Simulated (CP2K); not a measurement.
The C K edge of 2-carboxyfuran was computed by TDDFT (CP2K XAS_TDP, aug-cc-pVDZ, TDA) at these levels: PBE0, PBEh(45%) and PBEh(45%) + GW2X. The first three lines of C2 (bonded to C and 2 O) with a strength over 0.0015, energy in eV and strength:

```
run           first          second           third
  1  278.15 (0.044)  281.50 (0.017)  282.67 (0.006)
  2  283.48 (0.066)  288.23 (0.004)  288.41 (0.015)
  3  290.02 (0.064)  294.77 (0.004)  294.95 (0.015)
```

Q: Which run is which?

Run 1: PBE0 (25 % exact exchange). Run 2: PBEh(45%) (45 % exact exchange). Run 3: PBEh(45%) + GW2X (45 % exact exchange). Self-interaction lifts the core level, so the uncorrected lines rise with the share of exact exchange. The GW2X run keeps the spacings of its parent: 4.75 eV between the first two lines in run 3, 4.75 eV in run 2. Its shift is +6.54 eV, since the Kohn–Sham level at this share of exchange lies that far above the quasiparticle level.

Wall times of the underlying runs (CP2K, core-level spectrum, C5H4O3, 12 atoms, basis aug-cc-pVDZ), all on 2 threads of Arm Neoverse V2, shared host:

| level | runs | wall time |
| --- | --- | --- |
| PBEh(45%), all-electron | 2 | 54 s to 2.2 min each |
| PBE0, all-electron | 1 | 2.1 min |

[Banner, clock and machine lines of the logs are left out without a mark of their own.]

[Logs are printed without paths, hosts, clocks, repeated set-up lines and the standing remarks that a program may print on its own settings, such as how far it seeks lower states.]

[Hosts, paths, dates, database ids (printed as entryN), source tags and the programs' standing remarks are cut or masked in the printed files.]
